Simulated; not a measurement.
# Calculated records

### W(100) / 5.25 Å vacuum / W(100): current against voltage

The cell holds 30 atoms: 30 W. Its edges and angles: a = 3.165 Å, b = 3.165 Å, c = 63.557 Å, α = 90.0°, β = 90.0°, γ = 90.0°. It derives from W. Regions: left lead, 15 atoms (15 W); right lead, 15 atoms (15 W). Vacuum lies along c.

- method: plane-wave DFT, PBE, PAW files; density and current solved under bias between two reservoirs (Landauer), atoms on ideal sites (and 1 further level or step)
- program: unnamed code
- settings of one run: cutoff 420 eV, 6×6×1 k-mesh, Fermi-Dirac occupations, smearing width 0.1 eV, left face W(100), right face W(100), gap 5.25 A, plane to plane
- cost: 2 runs, 28 min in all on 8 threads of Arm Neoverse V2, shared host (the runs of this entry)
- notes: The program’s warnings: xc potential rough in thin density. Spin-orbit coupling is left out, which matters for W.
- conductance at 0 V: 1.1e14 S/m²
- current density at 0.3 V: 3.14e13 A/m²
- current density at 0.6 V: 5.27e13 A/m²
- current density at 1 V: 7.64e13 A/m²
- current density at 1.5 V: 1.04e14 A/m²
- current density at 2 V: 1.32e14 A/m²
- voltage drop at 2 V: 1.82 V

The junction passes 1.3e14 A/m² at 2 V and has a conductance of 1.1e14 S/m² at 0 V. With 0.14 G0 per surface cell the junction lies between tunnelling and contact.

[Hosts, paths, dates, database ids (printed as entryN), source tags and the programs' standing remarks are cut or masked in the printed files.]
